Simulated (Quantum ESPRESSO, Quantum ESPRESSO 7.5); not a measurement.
**1T-PdS2, 1 layer, stepped through biaxial strain**

Wanted: a table for 1T-PdS2, 1 layer against biaxial strain, and what can be fitted to it.

Main program and level: Quantum ESPRESSO 7.5; plane-wave DFT, PBE, GBRV ultrasoft pseudopotentials.

## Step 1: The structure

The cell holds 3 atoms: 2 S and 1 Pd. Cell: a = 3.550 Å, b = 3.550 Å, c = 17.178 Å, α = 90.0°, β = 90.0°, γ = 120.0°. It derives from PdS2. Vacuum lies along c.

Set-up: Cell and atoms are first relaxed; each strained cell is then held and the atoms relax in it. A periodic run with 15 Å of vacuum in the starting cell gives the vacuum levels, and bands follow along a path.

Members -2, -1, 0, 1 and 2 took the same steps and show in the table alone.

## Step 2: Variable-cell relaxation of the reference

What the set-up leaves free in this member is relaxed.

Input file ref.relax.in:

```
&control
  prefix = 'ref.relax'
  outdir = './out'
  pseudo_dir = './pseudo'
  nstep = 80
  forc_conv_thr = 0.0004
  calculation = 'vc-relax'
  etot_conv_thr = 1e-06
/
&system
  ibrav = 0
  nat = 3
  ntyp = 2
  ecutwfc = 50
  ecutrho = 250
  occupations = 'smearing'
  smearing = 'fd'
  degauss = 0.004
/
&electrons
  conv_thr = 1e-09
  mixing_beta = 0.4
  electron_maxstep = 120
  mixing_mode = 'plain'
/
&ions
/
&cell
  cell_dofree = '2Dxy'
  press_conv_thr = 0.3
/
ATOMIC_SPECIES
  S   32.0600  s_pbe_v1.4.uspp.F.UPF
  Pd  106.4200  pd_pbe_v1.4.uspp.F.UPF
CELL_PARAMETERS angstrom
  3.55000000000000 0.00000000000000 0.00000000000000
  -1.77500000000000 3.07439018343476 0.00000000000000
  0.00000000000000 0.00000000000000 17.17826322253916
ATOMIC_POSITIONS crystal
  S   0.666666666700 0.333333333300 0.436598269734
  Pd  0.000000000000 0.000000000000 0.500000000000
  S   0.333333333300 0.666666666700 0.563401730266
K_POINTS automatic
  12 12 1 0 0 0
```

The run is started by

```console
> OMP_NUM_THREADS=1 mpirun -n 4 pw.x -nk 4 -in ref.relax.in > ref.relax.out
```

Output:

```text
Program PWSCF v.7.5 starts
[citation notice left out]

     Parallel version (MPI & OpenMP), running on       4 processor cores
     Number of MPI processes:                 4
     Threads/MPI process:                     1

     MPI processes distributed on     1 nodes
[...]
Current dimensions of program PWSCF are:
     Max number of different atomic species (ntypx) = 10
     Max number of k-points (npk) =  40000
     Max angular momentum in pseudopotentials (lmaxx) =  4
     Message from routine setup:
     using ibrav=0 with symmetry is DISCOURAGED, use correct ibrav instead

     K-points division:     npool     =       4
     Subspace diagonalization in iterative solution of the eigenvalue problem:
     a serial algorithm will be used

     G-vector sticks info
     --------------------
     sticks:   dense  smooth     PW     G-vecs:    dense   smooth      PW
     Sum         769     613    187                84367    60219    9781

     Using Slab Decomposition

     bravais-lattice index     =            0
     lattice parameter (alat)  =       6.7085  a.u.
     unit-cell volume          =    1265.2117 (a.u.)^3
     number of atoms/cell      =            3
     number of atomic types    =            2
     number of electrons       =        28.00
     number of Kohn-Sham states=           18
     kinetic-energy cutoff     =      50.0000  Ry
     charge density cutoff     =     250.0000  Ry
     scf convergence threshold =      1.0E-09
     mixing beta               =       0.4000
     number of iterations used =            8  plain     mixing
     energy convergence thresh.=      1.0E-06
     force convergence thresh. =      4.0E-04
     press convergence thresh. =      3.0E-01
     Exchange-correlation=  SLA  PW   PBX  PBC
                           (   1   4   3   4   0   0   0)
     nstep                     =           80

     celldm(1)=   6.708528  celldm(2)=   0.000000  celldm(3)=   0.000000
     celldm(4)=   0.000000  celldm(5)=   0.000000  celldm(6)=   0.000000

     crystal axes: (cart. coord. in units of alat)
               a(1) = (   1.000000   0.000000   0.000000 )
               a(2) = (  -0.500000   0.866025   0.000000 )
               a(3) = (   0.000000   0.000000   4.838947 )

     reciprocal axes: (cart. coord. in units 2 pi/alat)
               b(1) = (  1.000000  0.577350 -0.000000 )
               b(2) = (  0.000000  1.154701  0.000000 )
               b(3) = (  0.000000 -0.000000  0.206657 )

     PseudoPot. # 1 for S  read from file:
     ./pseudo/s_pbe_v1.4.uspp.F.UPF
     Pseudo is Ultrasoft + core correction, Zval =  6.0
     Generated by new atomic code, or converted to UPF format
     Using radial grid of  907 points,  6 beta functions with:
                l(1) =   0
                l(2) =   0
                l(3) =   1
                l(4) =   1
                l(5) =   2
                l(6) =   2
     Q(r) pseudized with  8 coefficients,  rinner =    1.300   1.300   1.300
                                                       1.300   1.300

     PseudoPot. # 2 for Pd read from file:
     ./pseudo/pd_pbe_v1.4.uspp.F.UPF
     Pseudo is Ultrasoft + core correction, Zval = 16.0
     Generated by new atomic code, or converted to UPF format
     Using radial grid of  887 points,  6 beta functions with:
                l(1) =   0
                l(2) =   0
                l(3) =   1
                l(4) =   1
                l(5) =   2
                l(6) =   2
     Q(r) pseudized with  8 coefficients,  rinner =    1.130   1.130   1.130
                                                       1.130   1.130

     atomic species   valence    mass     pseudopotential
     S                 6.00    32.06000     S ( 1.00)
     Pd               16.00   106.42000     Pd( 1.00)

     12 Sym. Ops., with inversion, found

   Cartesian axes

     site n.     atom                  positions (alat units)
         1        S      tau(   1) = (   0.5000000   0.2886751   2.1126761  )
         2        Pd     tau(   2) = (   0.0000000   0.0000000   2.4194737  )
         3        S      tau(   3) = (  -0.0000000   0.5773503   2.7262713  )

     number of k points=    19  Fermi-Dirac smearing, width (Ry)=  0.0040
                       cart. coord. in units 2pi/alat
        k(    1) = (   0.0000000   0.0000000   0.0000000), wk =   0.0138889
        k(    2) = (   0.0000000   0.0962250   0.0000000), wk =   0.0833333
        k(    3) = (   0.0000000   0.1924501   0.0000000), wk =   0.0833333
        k(    4) = (   0.0000000   0.2886751   0.0000000), wk =   0.0833333
        k(    5) = (   0.0000000   0.3849002   0.0000000), wk =   0.0833333
        k(    6) = (   0.0000000   0.4811252   0.0000000), wk =   0.0833333
        k(    7) = (   0.0000000  -0.5773503   0.0000000), wk =   0.0416667
        k(    8) = (   0.0833333   0.1443376   0.0000000), wk =   0.0833333
        k(    9) = (   0.0833333   0.2405626   0.0000000), wk =   0.1666667
        k(   10) = (   0.0833333   0.3367877   0.0000000), wk =   0.1666667
[...]
k(   19) = (   0.3333333   0.5773503   0.0000000), wk =   0.0277778

     Dense  grid:    84367 G-vectors     FFT dimensions: (  36,  36, 180)

     Smooth grid:    60219 G-vectors     FFT dimensions: (  32,  32, 150)

     Estimated max dynamical RAM per process >     142.41 MB

     Estimated total dynamical RAM >     507.85 MB

     Initial potential from superposition of free atoms

     starting charge      27.4999, renormalised to      28.0000

     negative rho (up, down):  7.888E-02 0.000E+00
     Starting wfcs are   20 randomized atomic wfcs

     total cpu time spent up to now is        1.5 secs

     per-process dynamical memory:    70.7 Mb

     Self-consistent Calculation

     iteration #  1     ecut=    50.00 Ry     beta= 0.40
     Davidson diagonalization with overlap
     ethr =  1.00E-02,  avg # of iterations =  6.4

     negative rho (up, down):  7.785E-02 0.000E+00

     total cpu time spent up to now is        3.1 secs

     total energy              =    -245.52386681 Ry
     estimated scf accuracy    <       3.45218636 Ry

     iteration #  2     ecut=    50.00 Ry     beta= 0.40
[...]
negative rho (up, down):  8.009E-02 0.000E+00

[...]
total energy              =    -246.61329243 Ry
     estimated scf accuracy    <       2.54120359 Ry

     iteration #  3     ecut=    50.00 Ry     beta= 0.40
[...]
negative rho (up, down):  8.128E-02 0.000E+00

[...]
atom    3 type  1   force =     0.00000000    0.00000000    0.04664222

     Total force =     0.065962     Total SCF correction =     0.000020

     Computing stress (Cartesian axis) and pressure

     negative rho (up, down):  8.265E-02 0.000E+00
          total   stress  (Ry/bohr**3)                   (kbar)     P=       20.87
   0.00013584   0.00000000   0.00000000           19.98        0.00        0.00
   0.00000000   0.00013584   0.00000000            0.00       19.98        0.00
   0.00000000   0.00000000   0.00015403            0.00        0.00       22.66

     Energy error            =      1.2E-02 Ry
     Gradient error          =      4.7E-02 Ry/Bohr
     Cell gradient error     =      2.0E+01 kbar

     number of scf cycles    =   2
     number of bfgs steps    =   1

     enthalpy           old  =    -246.9125421347 Ry
     enthalpy           new  =    -246.9242930666 Ry

     CASE: enthalpy          _new < enthalpy          _old

     new trust radius        =       0.0799282513 bohr
     new conv_thr            =       0.0000000010 Ry

     new unit-cell volume =   1296.29680 a.u.^3 (   192.09137 Ang^3 )
     density =      1.47424 g/cm^3

CELL_PARAMETERS (angstrom)
   3.593345540  -0.000000000   0.000000000
  -1.796672770   3.111928522   0.000000000
   0.000000000   0.000000000  17.178263223

ATOMIC_POSITIONS (crystal)
S                0.6666666667        0.3333333333        0.4318977184
Pd              -0.0000000000       -0.0000000000        0.5000000000
S                0.3333333333        0.6666666667        0.5681022816

[...]
NEW-OLD atomic charge density approx. for the potential
     New effective cutoffs (rho, wfc):  249.22   49.94

     negative rho (up, down):  8.265E-02 0.000E+00

     total cpu time spent up to now is       38.1 secs

     per-process dynamical memory:    76.6 Mb

     Self-consistent Calculation

     iteration #  1     ecut=    50.00 Ry     beta= 0.40
     Davidson diagonalization with overlap
     c_bands:  1 eigenvalues not converged
     ethr =  1.00E-06,  avg # of iterations = 11.1

     negative rho (up, down):  8.253E-02 0.000E+00

     total cpu time spent up to now is       41.5 secs

     total energy              =    -246.93092153 Ry
     estimated scf accuracy    <       0.00031992 Ry

[...]
iteration #  8     ecut=    50.00 Ry     beta= 0.40
[...]
negative rho (up, down):  8.233E-02 0.000E+00

[...]
End of self-consistent calculation

[...]
the Fermi energy is    -1.3209 ev

!    total energy              =    -246.93098365 Ry
     estimated scf accuracy    <          5.5E-10 Ry
     smearing contrib. (-TS)   =      -0.00000046 Ry
     internal energy E=F+TS    =    -246.93098319 Ry

     The total energy is F=E-TS. E is the sum of the following terms:
     one-electron contribution =    -969.90178672 Ry
     hartree contribution      =     488.80791179 Ry
     xc contribution           =     -48.10030568 Ry
     ewald contribution        =     282.26319742 Ry

     convergence has been achieved in   8 iterations

     negative rho (up, down):  8.233E-02 0.000E+00

     Forces acting on atoms (cartesian axes, Ry/au):

     atom    1 type  1   force =     0.00000000   -0.00000000   -0.02196508
     atom    2 type  2   force =    -0.00000000    0.00000000    0.00000000
     atom    3 type  1   force =    -0.00000000    0.00000000    0.02196508

     Total force =     0.031063     Total SCF correction =     0.000029

     Computing stress (Cartesian axis) and pressure

     negative rho (up, down):  8.233E-02 0.000E+00
          total   stress  (Ry/bohr**3)                   (kbar)     P=        6.82
   0.00003273   0.00000000   0.00000000            4.82        0.00        0.00
   0.00000000   0.00003273   0.00000000            0.00        4.82        0.00
  -0.00000000  -0.00000000   0.00007359           -0.00       -0.00       10.83

     Energy error            =      6.7E-03 Ry
     Gradient error          =      2.2E-02 Ry/Bohr
     Cell gradient error     =      4.8E+00 kbar

     number of scf cycles    =   3
     number of bfgs steps    =   2

     enthalpy           old  =    -246.9242930666 Ry
     enthalpy           new  =    -246.9309836519 Ry

     CASE: enthalpy          _new < enthalpy          _old

     new trust radius        =       0.0634833902 bohr
     new conv_thr            =       0.0000000005 Ry

     new unit-cell volume =   1304.81261 a.u.^3 (   193.35328 Ang^3 )
     density =      1.46462 g/cm^3

CELL_PARAMETERS (angstrom)
   3.605129161   0.000000000   0.000000000
  -1.802564581   3.122133438   0.000000000
   0.000000000   0.000000000  17.178263223

ATOMIC_POSITIONS (crystal)
S                0.6666666667        0.3333333333        0.4299421096
Pd              -0.0000000000       -0.0000000000        0.5000000000
S                0.3333333333        0.6666666667        0.5700578904

[...]
NEW-OLD atomic charge density approx. for the potential
     New effective cutoffs (rho, wfc):  249.20   49.93

     negative rho (up, down):  8.232E-02 0.000E+00

     total cpu time spent up to now is       53.1 secs

     per-process dynamical memory:    76.6 Mb

[...]
!    total energy              =    -246.93270063 Ry
[...]
Total force =     0.007325     Total SCF correction =     0.000017
[...]
number of bfgs steps    =   3
[...]
new trust radius        =       0.0138545664 bohr
[...]
!    total energy              =    -246.93284238 Ry
[...]
Total force =     0.003650     Total SCF correction =     0.000024
[...]
number of bfgs steps    =   4
[...]
new trust radius        =       0.0152400230 bohr
[...]
!    total energy              =    -246.93302307 Ry
[...]
Total force =     0.000700     Total SCF correction =     0.000001
[...]
number of bfgs steps    =   5
[...]
new trust radius        =       0.0228600345 bohr
[...]
!    total energy              =    -246.93329780 Ry
[...]
Total force =     0.002278     Total SCF correction =     0.000004
[...]
number of bfgs steps    =   6
[...]
new trust radius        =       0.0342900518 bohr
[...]
!    total energy              =    -246.93354457 Ry
[...]
Total force =     0.003710     Total SCF correction =     0.000006
[...]
number of bfgs steps    =   7
[...]
new trust radius        =       0.0269169712 bohr
[...]
!    total energy              =    -246.93363561 Ry
[...]
Total force =     0.002392     Total SCF correction =     0.000009
[...]
number of bfgs steps    =   8
[...]
new trust radius        =       0.0036039348 bohr
[...]
!    total energy              =    -246.93364770 Ry
[...]
Total force =     0.000850     Total SCF correction =     0.000011
[...]
number of bfgs steps    =   9
[...]
new trust radius        =       0.0031881416 bohr
[...]
!    total energy              =    -246.93364953 Ry
[...]
Total force =     0.000031     Total SCF correction =     0.000006
[...]
number of bfgs steps    =  10
[...]
new trust radius        =       0.0003847898 bohr
[...]
Self-consistent Calculation

     iteration #  1     ecut=    50.00 Ry     beta= 0.40
[...]
[key lines of the parts left out:]
the Fermi energy is    -1.2892 ev
convergence has been achieved in   7 iterations
```

Elapsed: 3.5 min, on 4 MPI ranks of Arm Neoverse V1, shared host; peak memory 0.67 GiB.

The steps of the relaxation:

| step | energy less that of the first step (eV) | largest force (eV/Å) | volume (Å³) |
| --- | --- | --- | --- |
| 1 | 0.0000 | 1.8682 | 187.48 |
| 2 | -0.1599 | 1.1992 | 189.87 |
| 3 | -0.2509 | 0.5647 | 192.09 |
| 4 | -0.2743 | 0.1332 | 193.35 |
| 5 | -0.2762 | 0.0664 | 193.20 |
| 6 | -0.2787 | 0.0127 | 192.67 |
| 7 | -0.2824 | 0.0414 | 191.45 |
| 8 | -0.2858 | 0.0674 | 189.63 |
| 9 | -0.2870 | 0.0435 | 188.21 |
| 10 | -0.2872 | 0.0155 | 188.02 |
| 11 | -0.2872 | 0.0006 | 188.06 |
| 12 | -0.2872 | 0.0000 | 188.08 |
| 13 | -0.2872 | 0.0000 | 188.08 |

```
cell as run  before  after  change
      a (Å)   3.550  3.556  +0.2 %
      b (Å)   3.550  3.556  +0.2 %
```

The atoms that moved most (Å, along periodic axes as changes of fractional coordinates times the final cell, across vacuum about the mean position):

| atom | dx | dy | dz | length |
| --- | --- | --- | --- | --- |
| S3 | 0.000 | 0.000 | 0.156 | 0.156 |
| S1 | 0.000 | 0.000 | -0.156 | 0.156 |

The relaxed structure:

```cif
data_structure
_symmetry_space_group_name_H-M 'P 1'
_symmetry_Int_Tables_number 1
_cell_length_a 3.5557
_cell_length_b 3.5557
_cell_length_c 17.1783
_cell_angle_alpha 90.000
_cell_angle_beta 90.000
_cell_angle_gamma 120.000
_cell_volume 188.08
loop_
_atom_site_label
_atom_site_type_symbol
_atom_site_fract_x
_atom_site_fract_y
_atom_site_fract_z
_atom_site_occupancy
S1 S 0.66667 0.33333 0.42754 1
Pd2 Pd 0.00000 0.00000 0.50000 1
S3 S 0.33333 0.66667 0.57246 1
```

 The last row is no step: it is a fresh SCF in the final cell with a new plane-wave basis, -0 meV from the row before.

Numbers from this step:

- free energy: -3359.7035 eV
- Fermi energy: -1.290 eV

(Part 1 of 6 ends here.)

[Logs are printed without paths, hosts, clocks, repeated set-up lines and the standing remarks that a program may print on its own settings, such as how far it seeks lower states.]

[Hosts, paths, dates, database ids (printed as entryN), source tags and the programs' standing remarks are cut or masked in the printed files.]

[Maps of the electrostatic potential energy from the unnamed code leave out the sawtooth potential of an applied field or a dipole correction, so their vacuum need not be flat; planar profiles and work functions include it.]
